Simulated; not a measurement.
Entries from a set of simulations; values are calculated unless marked as measured.

```
! title: Bi4Mo3, from a guessed structure to a relaxed one
! method: DFT, r2SCAN, plane-wave PAW, files of the set soft_1, scalar-relativistic, no spin, cell and ions relaxed at zero pressure; PAW set soft_1 (and 1 further level or step)
! program: unnamed code
! settings of one run: cutoff 500 eV, 8×8×8 k-mesh, Fermi-Dirac occupations, smearing width 0.05 eV, PAW set soft 1
! cost: 2 runs, 6 min in all on 4 threads of Arm Neoverse V2, shared host (the runs of this entry)
! notes: Bands cross the Fermi level, so it is a metal or semimetal at this level. Spin-orbit coupling is left out, which can matter for elements this heavy. The runs have no spin, and magnetism wasn’t tested.
! space group, relaxed: R-3m
! conventional cell: a = 3.356, b = 3.356, c = 50.680 Å; α = 90.0°, β = 90.0°, γ = 120.0°
! volume per atom: 23.54 Å³ (guess 25.88)
CELL_PARAMETERS angstrom
1.67802 0.96880 16.89323
-1.67802 0.96880 16.89323
0.00000 -1.93761 16.89323
ATOMIC_POSITIONS crystal
Bi 0.87346 0.87346 0.87346
Bi 0.12654 0.12654 0.12654
Bi 0.29077 0.29077 0.29077
Bi 0.70923 0.70923 0.70923
Mo 0.58171 0.58171 0.58171
Mo 0.41829 0.41829 0.41829
Mo 0.00000 0.00000 0.00000
```

[Logs are printed without paths, hosts, clocks, repeated set-up lines and the standing remarks that a program may print on its own settings, such as how far it seeks lower states.]

[Hosts, paths, dates, database ids (printed as entryN), source tags and the programs' standing remarks are cut or masked in the printed files.]
